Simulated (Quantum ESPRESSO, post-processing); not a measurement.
# MgO, rock salt type, strained in the (001) plane: a series in biaxial strain in the plane, part 5 of 5

Wanted: a table for MgO, rock salt type, strained in the (001) plane against biaxial strain in the plane, and what can be fitted to it.

Quantum ESPRESSO 7.5; plane-wave DFT, PBE, GBRV ultrasoft pseudopotentials.

So far. Step 6 (Relaxing cell and ions, -3 %):  The last row is no step: it is a fresh SCF in the final cell with a new plane-wave basis, -2 meV from the row before. Step 9 (Variable-cell relaxation, 3 %):  The last row is no step: it is a fresh SCF in the final cell with a new plane-wave basis, +1 meV from the row before.

**10. SCF with pw.x, 3 %**

Input file m7.scf.in:

```
&control
  prefix = 'm7.scf'
  outdir = './out'
  pseudo_dir = './pseudo'
  calculation = 'scf'
  tprnfor = .true.
/
&system
  ibrav = 0
  nat = 4
  ntyp = 2
  ecutwfc = 40
  ecutrho = 200
  occupations = 'fixed'
  nbnd = 20
/
&electrons
  conv_thr = 1e-09
  mixing_beta = 0.6
  electron_maxstep = 120
/
ATOMIC_SPECIES
  Mg  24.3050  mg_pbe_v1.4.uspp.F.UPF
  O   15.9990  o_pbe_v1.2.uspp.F.UPF
CELL_PARAMETERS angstrom
  3.09764175800000 0.00000000000000 0.00000000000000
  0.00000000000000 3.09764175800000 0.00000000000000
  0.00000000000000 0.00000000000000 4.17513171400000
ATOMIC_POSITIONS crystal
  Mg  0.000000000000 0.000000000000 0.000000000000
  O   0.500000000000 0.500000000000 0.000000000000
  Mg  0.500000000000 0.500000000000 0.500000000000
  O   0.000000000000 0.000000000000 0.500000000000
K_POINTS automatic
  8 8 6 0 0 0
```

The run is started by

```bash
$ OMP_NUM_THREADS=1 mpirun -n 4 pw.x -nk 4 -in m7.scf.in > m7.scf.out
```

The log of the run:

```text
[banner, memory and clock lines left out]
Program PWSCF v.7.5 starts
[...]
Message from routine setup:
[...]
number of electrons       =        32.00
     number of Kohn-Sham states=           20
     kinetic-energy cutoff     =      40.0000  Ry
     charge density cutoff     =     200.0000  Ry
[...]
number of k points=    60
[...]
Dense  grid:    12931 G-vectors     FFT dimensions: (  27,  27,  36)
[...]
Starting wfcs are   18 randomized atomic wfcs +    2 random wfcs
[...]
estimated scf accuracy    <       0.76608875 Ry
[...]
estimated scf accuracy    <       0.38835628 Ry
[...]
estimated scf accuracy    <       0.00569483 Ry
[...]
estimated scf accuracy    <       0.00034889 Ry
[...]
estimated scf accuracy    <       0.00001779 Ry
[...]
estimated scf accuracy    <       0.00000114 Ry
[...]
estimated scf accuracy    <       0.00000038 Ry
[...]
estimated scf accuracy    <          2.5E-09 Ry
[...]
estimated scf accuracy    <          2.4E-09 Ry
[...]
highest occupied, lowest unoccupied level (ev):     7.0454   11.1158
!    total energy              =    -315.74284056 Ry
     estimated scf accuracy    <          2.7E-11 Ry
[...]
one-electron contribution =    -180.85011868 Ry
     hartree contribution      =      99.00565557 Ry
     xc contribution           =     -48.84970857 Ry
     ewald contribution        =    -185.04866888 Ry
     convergence has been achieved in  10 iterations
[...]
Total force =     0.000000     Total SCF correction =     0.000000
[...]
```

Run time: 4.2 s. Hardware: 4 MPI ranks of AMD EPYC 9R14 (Zen 4), shared host; peak memory 0.3 GiB.

Numbers from this step:

```
free energy                          : -4295.9002 eV
conduction bottom, on the run's zero : 11.12 eV
gap by band count                    : 4.070 eV
```

**11. Complex bands with pwcond.x, 3 %**

Input file m7.cbs.in:

```
&inputcond
  outdir = './out'
  prefixl = 'm7.scf'
  band_file = 'm7.cbs'
  ikind = 0
  ewind = 4.0
  epsproj = 1e-05
  nz1 = 7
  energy0 = 7.05
  denergy = -0.15
/
3
  0.00000000 0.00000000 1.00000000
  0.50000000 0.00000000 1.00000000
  0.50000000 0.50000000 1.00000000
55
```

The run is started by

```bash
$ OMP_NUM_THREADS=1 mpirun -n 4 pwcond.x -in m7.cbs.in > m7.cbs.out
```

The log of the run:

```text
[banner, memory and clock lines left out]
Program PWCOND v.7.5 starts
[citation notice left out]

[...]
./out/m7.scf.save/

     IMPORTANT: XC functional enforced from input :
     Exchange-correlation= PBE
                           (   1   4   3   4   0   0   0)
     Any further DFT definition will be discarded
     Please, verify this is what you really want

     Check: negative core charge=   -0.000003
     Reading collected, re-writing distributed wavefunctions

===== INPUT FILE containing the left lead =====

     GEOMETRY:

[...]
0.4426772  -0.0000000   6.9000000
 Left moving states:
   k1(2pi/a)   k2(2pi/a)   E-Ef (eV)
  -0.4426779  -0.0000000   6.9000000
[... further energies and points left out ...]
---  E-Ef =   -0.9000000  k =    0.5000000   0.5000000
---  ie =         54  ik =          3
 Nchannels of the left tip =            0
 Right moving states:
   k1(2pi/a)   k2(2pi/a)   E-Ef (eV)
 Left moving states:
   k1(2pi/a)   k2(2pi/a)   E-Ef (eV)

---  E-Ef =   -1.0500000  k =    0.5000000   0.5000000
---  ie =         55  ik =          3
 Nchannels of the left tip =            0
 Right moving states:
   k1(2pi/a)   k2(2pi/a)   E-Ef (eV)
 Left moving states:
   k1(2pi/a)   k2(2pi/a)   E-Ef (eV)

[...]
```

The job ended after 21 s (4 MPI ranks; peak memory 0.24 GiB).

K across = (0, 0) in the cell's reciprocal vectors; values within 0.0025 1/Å of each other count once, columns are sorted by size at each energy, a dash where no further value was kept. Im kz of the slowest decaying states against energy, zero at the highest filled level of the SCF mesh:

```tsv
energy (eV)	decay 1 (Å⁻¹)	decay 2 (Å⁻¹)	decay 3 (Å⁻¹)
-1.05	0.927	1.61	1.93
-0.90	0.928	1.60	1.92
-0.60	0.928	1.57	1.91
-0.45	0.928	1.56	1.90
-0.15	0.927	1.53	1.88
0.00	0.112	0.926	1.52
0.30	0.197	0.38	0.923
0.45	0.224	0.456	0.921
0.75	0.262	0.567	0.917
0.90	0.276	0.609	0.915
1.20	0.297	0.678	0.91
1.35	0.304	0.707	0.907
1.65	0.313	0.756	0.901
1.80	0.314	0.778	0.897
1.95	0.315	0.797	0.893
2.25	0.311	0.83	0.886
2.40	0.306	0.845	0.881
2.70	0.292	0.871	1.26
2.85	0.283	0.868	0.883
3.15	0.257	0.858	0.903
3.30	0.24	0.852	0.912
3.60	0.195	0.841	0.928
3.75	0.164	0.835	0.935
4.05	0.042	0.823	0.947
4.20	0.817	0.952	1.10
4.35	0.81	0.957	1.08
4.65	0.796	0.966	1.04
4.80	0.789	0.969	1.02
5.10	0.773	0.975	0.981
5.25	0.765	0.961	0.978
5.55	0.748	0.918	0.982
5.70	0.739	0.896	0.983
6.00	0.721	0.85	0.985
6.15	0.711	0.826	0.986
6.45	0.69	0.777	0.986
6.60	0.679	0.75	0.986
6.90	0.656	0.695	0.985
7.05	0.643	0.666	0.984
```

**12. Relaxing cell and ions, 4 %**

Input file m8.relax.in:

```
&control
  prefix = 'm8.relax'
  outdir = './out'
  pseudo_dir = './pseudo'
  nstep = 40
  forc_conv_thr = 0.001
  calculation = 'vc-relax'
/
&system
  ibrav = 0
  nat = 4
  ntyp = 2
  ecutwfc = 50
  ecutrho = 250
  occupations = 'fixed'
/
&electrons
  conv_thr = 1e-10
  mixing_beta = 0.6
  electron_maxstep = 120
/
&ions
/
&cell
  cell_dofree = 'z'
  press_conv_thr = 0.3
/
ATOMIC_SPECIES
  Mg  24.3050  mg_pbe_v1.4.uspp.F.UPF
  O   15.9990  o_pbe_v1.2.uspp.F.UPF
CELL_PARAMETERS angstrom
  3.12771595032000 0.00000000000000 0.00000000000000
  0.00000000000000 3.12771595032000 0.00000000000000
  0.00000000000000 0.00000000000000 4.25313238300000
ATOMIC_POSITIONS crystal
  Mg  0.000000000000 0.000000000000 0.000000000000
  O   0.500000000000 0.500000000000 0.000000000000
  Mg  0.500000000000 0.500000000000 0.500000000000
  O   0.000000000000 0.000000000000 0.500000000000
K_POINTS automatic
  8 8 6 0 0 0
```

The run is started by

```bash
$ OMP_NUM_THREADS=1 mpirun -n 4 pw.x -nk 4 -in m8.relax.in > m8.relax.out
```

The log of the run:

```text
[banner, memory and clock lines left out]
Program PWSCF v.7.5 starts
[...]
Message from routine setup:
[...]
number of electrons       =        32.00
     number of Kohn-Sham states=           16
     kinetic-energy cutoff     =      50.0000  Ry
     charge density cutoff     =     250.0000  Ry
[...]
number of k points=    60
[...]
Dense  grid:    18617 G-vectors     FFT dimensions: (  30,  30,  45)
[...]
Starting wfcs are   18 randomized atomic wfcs
[...]
estimated scf accuracy    <       0.80872403 Ry
[...]
estimated scf accuracy    <       0.44640178 Ry
[...]
estimated scf accuracy    <       0.00652775 Ry
[...]
estimated scf accuracy    <       0.00251690 Ry
[...]
estimated scf accuracy    <       0.00037946 Ry
[...]
estimated scf accuracy    <       0.00000317 Ry
[...]
estimated scf accuracy    <       0.00001552 Ry
[...]
estimated scf accuracy    <       0.00000016 Ry
[...]
estimated scf accuracy    <       0.00000014 Ry
[...]
estimated scf accuracy    <          1.1E-09 Ry
[...]
highest occupied level (ev):     6.6229
!    total energy              =    -315.73947808 Ry
     estimated scf accuracy    <          6.6E-11 Ry
[...]
one-electron contribution =    -184.37949196 Ry
     hartree contribution      =     100.18658772 Ry
     xc contribution           =     -48.77379088 Ry
     ewald contribution        =    -182.77278296 Ry
     convergence has been achieved in  11 iterations
[...]
Total force =     0.000000     Total SCF correction =     0.000000
[...]
estimated scf accuracy    <       0.00003491 Ry
[...]
estimated scf accuracy    <       0.00000410 Ry
[...]
estimated scf accuracy    <       0.00000057 Ry
[...]
estimated scf accuracy    <       0.00000001 Ry
[...]
estimated scf accuracy    <          1.9E-09 Ry
[...]
estimated scf accuracy    <          4.5E-10 Ry
[...]
highest occupied level (ev):     6.7529
!    total energy              =    -315.74059416 Ry
     estimated scf accuracy    <          2.7E-12 Ry
[...]
one-electron contribution =    -183.41577785 Ry
     hartree contribution      =      99.87831914 Ry
     xc contribution           =     -48.79791063 Ry
     ewald contribution        =    -183.40522481 Ry
     convergence has been achieved in   7 iterations
[...]
Total force =     0.000000     Total SCF correction =     0.000000
[...]
estimated scf accuracy    <       0.00004632 Ry
[...]
estimated scf accuracy    <       0.00000596 Ry
[...]
estimated scf accuracy    <       0.00000141 Ry
[...]
estimated scf accuracy    <       0.00000001 Ry
[...]
estimated scf accuracy    <          3.4E-09 Ry
[...]
estimated scf accuracy    <          3.7E-10 Ry
[...]
estimated scf accuracy    <          3.1E-12 Ry
[...]
estimated scf accuracy    <          1.2E-11 Ry
[...]
highest occupied level (ev):     6.8985
!    total energy              =    -315.74105362 Ry
     estimated scf accuracy    <          1.4E-14 Ry
[...]
one-electron contribution =    -182.37321123 Ry
     hartree contribution      =      99.55301941 Ry
     xc contribution           =     -48.82587732 Ry
     ewald contribution        =    -184.09498448 Ry
     convergence has been achieved in   9 iterations
[...]
Total force =     0.000000     Total SCF correction =     0.000000
[...]
estimated scf accuracy    <       0.00000002 Ry
[...]
estimated scf accuracy    <          2.1E-09 Ry
[...]
estimated scf accuracy    <          4.8E-10 Ry
[...]
estimated scf accuracy    <          3.8E-12 Ry
[...]
highest occupied level (ev):     6.9011
!    total energy              =    -315.74105374 Ry
     estimated scf accuracy    <          9.2E-13 Ry
[...]
one-electron contribution =    -182.35504059 Ry
     hartree contribution      =      99.54742865 Ry
     xc contribution           =     -48.82638259 Ry
     ewald contribution        =    -184.10705922 Ry
     convergence has been achieved in   5 iterations
[...]
Total force =     0.000000     Total SCF correction =     0.000000
[...]
number of electrons       =        32.00
     number of Kohn-Sham states=           16
     kinetic-energy cutoff     =      50.0000  Ry
     charge density cutoff     =     250.0000  Ry
[...]
number of k points=    60
[...]
Dense  grid:    18287 G-vectors     FFT dimensions: (  30,  30,  40)
[...]
Starting wfcs are   18 randomized atomic wfcs
[...]
estimated scf accuracy    <       0.76463597 Ry
[...]
estimated scf accuracy    <       0.35681913 Ry
[...]
estimated scf accuracy    <       0.00557908 Ry
[...]
estimated scf accuracy    <       0.00203539 Ry
[...]
estimated scf accuracy    <       0.00055262 Ry
[...]
estimated scf accuracy    <       0.00000688 Ry
[...]
estimated scf accuracy    <       0.00000582 Ry
[...]
estimated scf accuracy    <       0.00000087 Ry
[...]
estimated scf accuracy    <       0.00000003 Ry
[...]
estimated scf accuracy    <          8.6E-09 Ry
[...]
estimated scf accuracy    <          1.1E-09 Ry
[...]
estimated scf accuracy    <          5.7E-11 Ry
[...]
estimated scf accuracy    <          1.0E-11 Ry
[...]
highest occupied level (ev):     6.9011
!    total energy              =    -315.74093210 Ry
     estimated scf accuracy    <          1.8E-13 Ry
[...]
one-electron contribution =    -182.35516665 Ry
     hartree contribution      =      99.54768175 Ry
     xc contribution           =     -48.82638798 Ry
     ewald contribution        =    -184.10705922 Ry
     convergence has been achieved in  14 iterations
[...]
Total force =     0.000000     Total SCF correction =     0.000000
[...]
```

Elapsed: 21 s, on 4 MPI ranks; peak memory 0.35 GiB.

Step by step:

```tsv
step	energy less that of the first step (eV)	largest force (eV/Å)	volume (Å³)
1	0.0000	0.0000	41.61
2	-0.0152	0.0000	41.14
3	-0.0214	0.0000	40.63
4	-0.0214	0.0000	40.62
5	-0.0198	0.0000	40.62
```

```tsv
conventional cell, symmetrised	before	after	change
a (Å)	3.128	3.128	-0.0 %
b (Å)	3.128	3.128	-0.0 %
c (Å)	4.253	4.152	-2.4 %
volume (Å³/atom)	10.40	10.15	-2.4 %
```

The relaxed structure:

```xyz
4
Lattice="3.1277 0.0000 0.0000 0.0000 3.1277 0.0000 0.0000 0.0000 4.1519" Properties=species:S:1:pos:R:3 pbc="T T T"
Mg    0.0000    0.0000    0.0000
O     1.5639    1.5639    0.0000
Mg    1.5639    1.5639    2.0760
O     0.0000    0.0000    2.0760
```

 The last row is no step: it is a fresh SCF in the final cell with a new plane-wave basis, +2 meV from the row before.

This step gave:

```
free energy                    : -4295.8742 eV
valence top, on the run's zero : 6.901 eV
```

**13. SCF with pw.x, 4 %**

Input file m8.scf.in:

```
&control
  prefix = 'm8.scf'
  outdir = './out'
  pseudo_dir = './pseudo'
  calculation = 'scf'
  tprnfor = .true.
/
&system
  ibrav = 0
  nat = 4
  ntyp = 2
  ecutwfc = 40
  ecutrho = 200
  occupations = 'fixed'
  nbnd = 20
/
&electrons
  conv_thr = 1e-09
  mixing_beta = 0.6
  electron_maxstep = 120
/
ATOMIC_SPECIES
  Mg  24.3050  mg_pbe_v1.4.uspp.F.UPF
  O   15.9990  o_pbe_v1.2.uspp.F.UPF
CELL_PARAMETERS angstrom
  3.12771595000000 0.00000000000000 0.00000000000000
  0.00000000000000 3.12771595000000 0.00000000000000
  0.00000000000000 0.00000000000000 4.15191894700000
ATOMIC_POSITIONS crystal
  Mg  0.000000000000 0.000000000000 0.000000000000
  O   0.500000000000 0.500000000000 0.000000000000
  Mg  0.500000000000 0.500000000000 0.500000000000
  O   0.000000000000 0.000000000000 0.500000000000
K_POINTS automatic
  8 8 6 0 0 0
```

The run is started by

```bash
$ OMP_NUM_THREADS=1 mpirun -n 4 pw.x -nk 4 -in m8.scf.in > m8.scf.out
```

The log of the run:

```text
[banner, memory and clock lines left out]
Program PWSCF v.7.5 starts
[...]
Message from routine setup:
[...]
number of electrons       =        32.00
     number of Kohn-Sham states=           20
     kinetic-energy cutoff     =      40.0000  Ry
     charge density cutoff     =     200.0000  Ry
[...]
number of k points=    60
[...]
Dense  grid:    13075 G-vectors     FFT dimensions: (  27,  27,  36)
[...]
Starting wfcs are   18 randomized atomic wfcs +    2 random wfcs
[...]
estimated scf accuracy    <       0.77023697 Ry
[...]
estimated scf accuracy    <       0.40001458 Ry
[...]
estimated scf accuracy    <       0.00580286 Ry
[...]
estimated scf accuracy    <       0.00035448 Ry
[...]
estimated scf accuracy    <       0.00001843 Ry
[...]
estimated scf accuracy    <       0.00000103 Ry
[...]
estimated scf accuracy    <       0.00000002 Ry
[...]
estimated scf accuracy    <          2.5E-09 Ry
[...]
estimated scf accuracy    <          2.0E-09 Ry
[...]
highest occupied, lowest unoccupied level (ev):     6.9018   10.8326
!    total energy              =    -315.73991260 Ry
     estimated scf accuracy    <          1.2E-11 Ry
[...]
one-electron contribution =    -182.35843090 Ry
     hartree contribution      =      99.55271196 Ry
     xc contribution           =     -48.82713441 Ry
     ewald contribution        =    -184.10705924 Ry
     convergence has been achieved in  10 iterations
[...]
Total force =     0.000000     Total SCF correction =     0.000000
[...]
```

Wall time 4.2 s (4 MPI ranks); peak memory 0.3 GiB.

This step gave:

* free energy: -4295.8604 eV
* valence top, on the run's zero: 6.902 eV
* conduction bottom, on the run's zero: 10.83 eV
* gap by band count: 3.931 eV

**14. Complex bands with pwcond.x, 4 %**

m8.cbs.in, as its differences from the input of step 11:

```diff
@@ -2,4 +2,4 @@
   outdir = './out'
-  prefixl = 'm7.scf'
-  band_file = 'm7.cbs'
+  prefixl = 'm8.scf'
+  band_file = 'm8.cbs'
   ikind = 0
```

The run is started by

```bash
$ OMP_NUM_THREADS=1 mpirun -n 4 pwcond.x -in m8.cbs.in > m8.cbs.out
```

The log of the run:

```text
[banner, memory and clock lines left out]
Program PWCOND v.7.5 starts
[citation notice left out]

[...]
./out/m8.scf.save/

     IMPORTANT: XC functional enforced from input :
     Exchange-correlation= PBE
                           (   1   4   3   4   0   0   0)
     Any further DFT definition will be discarded
     Please, verify this is what you really want

     Check: negative core charge=   -0.000003
     Reading collected, re-writing distributed wavefunctions

===== INPUT FILE containing the left lead =====

     GEOMETRY:

[...]
---  E-Ef =   -0.9000000  k =    0.5000000   0.5000000
---  ie =         54  ik =          3
 Nchannels of the left tip =            0
 Right moving states:
   k1(2pi/a)   k2(2pi/a)   E-Ef (eV)
 Left moving states:
   k1(2pi/a)   k2(2pi/a)   E-Ef (eV)

---  E-Ef =   -1.0500000  k =    0.5000000   0.5000000
---  ie =         55  ik =          3
 Nchannels of the left tip =            2
 Right moving states:
   k1(2pi/a)   k2(2pi/a)   E-Ef (eV)
  -0.0639893   0.0000000  -1.0500000
  -0.0639893   0.0000000  -1.0500000
 Left moving states:
   k1(2pi/a)   k2(2pi/a)   E-Ef (eV)
   0.0639894   0.0000000  -1.0500000
   0.0639894   0.0000000  -1.0500000

[...]
```

The job ended after 21 s (4 MPI ranks; peak memory 0.24 GiB; 84 s of CPU time).

K across = (0, 0) in the cell's reciprocal vectors; values within 0.0025 1/Å of each other count once, columns are sorted by size at each energy, a dash where no further value was kept. The Im kz of the slowest decaying states by energy, zero at the highest filled level of the SCF mesh:

```tsv
energy (eV)	decay 1 (Å⁻¹)	decay 2 (Å⁻¹)	decay 3 (Å⁻¹)
-1.05	0.901	1.60	1.91
-0.90	0.903	1.59	1.90
-0.60	0.904	1.56	1.88
-0.45	0.904	1.55	1.87
-0.15	0.044	0.904	1.52
0.00	0.13	0.903	1.51
0.30	0.206	0.377	0.901
0.45	0.231	0.454	0.9
0.75	0.267	0.564	0.897
0.90	0.28	0.606	0.895
1.20	0.298	0.676	0.89
1.35	0.304	0.705	0.888
1.65	0.311	0.754	0.882
1.80	0.312	0.775	0.878
1.95	0.312	0.795	0.875
2.25	0.305	0.829	0.868
2.40	0.3	0.843	0.864
2.70	0.283	0.855	0.87
2.85	0.272	0.851	0.881
3.15	0.241	0.841	0.902
3.30	0.221	0.836	0.911
3.60	0.167	0.825	0.927
3.75	0.125	0.819	0.934
4.05	0.807	0.947	1.10
4.20	0.801	0.953	1.08
4.35	0.794	0.958	1.06
4.65	0.781	0.966	1.02
4.80	0.773	0.97	1.00
5.10	0.758	0.964	0.977
5.25	0.75	0.943	0.979
5.55	0.733	0.899	0.984
5.70	0.724	0.877	0.985
6.00	0.706	0.83	0.988
6.15	0.696	0.806	0.989
6.45	0.675	0.755	0.989
6.60	0.664	0.728	0.989
6.90	0.641	0.67	0.989
7.05	0.628	0.64	0.988
```

**15. The series side by side**

The series in one table, energies over the lowest:

```tsv
biaxial strain in the plane	energy (eV)	gap on the mesh (eV)	peak of the slowest decay at Γ (1/Å)	energy of that peak over the valence top (eV)
-4 %	0.1399	4.884	0.324	2.25
-3 %	0.0763	4.79	0.324	2.25
-2 %	0.0333	4.691	0.323	2.25
-1 %	0.0085	4.591	0.322	2.1
0 %	0.0000	4.49	0.32	2.1
1 %	0.0065	4.351	0.319	2.1
2 %	0.0251	4.211	0.317	1.95
3 %	0.0551	4.07	0.315	1.95
4 %	0.0949	3.931	0.312	1.8
```

**16. The arithmetic**

Within ±2 % E = 72.7 eV × ε². With E = V M ε² for equal strain along both axes, M = 72.7/38.47 Å³ × 160.2 = 303 GPa.

**17. Summary of results**

| Item | Value |
| --- | --- |
| gap on the mesh, at -4 % and at 4 % | 4.88, 3.93 eV |
| peak of the slowest decay at Γ, at -4 % and at 4 % | 0.32, 0.31 1/Å |
| energy of that peak over the valence top, at -4 % and at 4 % | 2.25, 1.80 eV |
| biaxial modulus, with c free | 303 GPa |

**Reading.** The series holds 9 members; biaxial modulus, with c free: 303 GPa (PBE, GBRV ultrasoft). From -4 % to 4 % the gap on the mesh falls from 4.88 to 3.93 eV. From -4 % to 4 % the peak of the slowest decay at Γ falls from 0.32 to 0.31 1/Å. From -4 % to 4 % the energy of that peak over the valence top falls from 2.25 to 1.80 eV. Atoms keep their symmetric sites, so polar or tilted distortions are left out; semilocal gaps and decay constants are too small; no spin-orbit coupling; three points across.

[Logs are printed without paths, hosts, clocks, repeated set-up lines and the standing remarks that a program may print on its own settings, such as how far it seeks lower states.]

[Hosts, paths, dates, database ids (printed as entryN), source tags and the programs' standing remarks are cut or masked in the printed files.]

[Maps of the electrostatic potential energy from the unnamed code leave out the sawtooth potential of an applied field or a dipole correction, so their vacuum need not be flat; planar profiles and work functions include it.]
